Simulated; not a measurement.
```
! title: The perfect V wire along [100], 16 atoms a period
! method: DFT PBE, plane waves, PAW; relaxation of a wire's period; PAW set soft_1 (and 1 further level or step)
! program: unnamed code
! settings of one run: cutoff 420 eV, 1×1×27 k-mesh, Fermi-Dirac occupations, smearing width 0.05 eV, PAW set soft 1
! cost: 2 runs, 8 min in all on 4 threads of Arm Neoverse V1, shared host (the runs of this entry)
! notes: This run has no spin polarisation, although V can carry a moment. Values taken over the cell’s volume include its vacuum.
! cell length, PBE: 2.963 Å
! ballistic conductance by band crossings, a lower bound, PBE: 8 G₀
CELL_PARAMETERS angstrom
15.77000 0.00000 0.00000
0.00000 15.77000 0.00000
0.00000 0.00000 2.96310
ATOMIC_POSITIONS crystal
V 0.23311 0.50000 0.00000
V 0.41044 0.31271 0.00000
V 0.40706 0.50000 0.00000
V 0.41044 0.68729 0.00000
V 0.58956 0.31271 0.00000
V 0.59294 0.50000 0.00000
V 0.58956 0.68729 0.00000
V 0.76689 0.50000 0.00000
V 0.31271 0.41044 0.50000
V 0.31271 0.58956 0.50000
V 0.50000 0.23311 0.50000
V 0.50000 0.40706 0.50000
V 0.50000 0.59294 0.50000
V 0.50000 0.76689 0.50000
V 0.68729 0.41044 0.50000
V 0.68729 0.58956 0.50000
```

[Logs are printed without paths, hosts, clocks, repeated set-up lines and the standing remarks that a program may print on its own settings, such as how far it seeks lower states.]

[Hosts, paths, dates, database ids (printed as entryN), source tags and the programs' standing remarks are cut or masked in the printed files.]
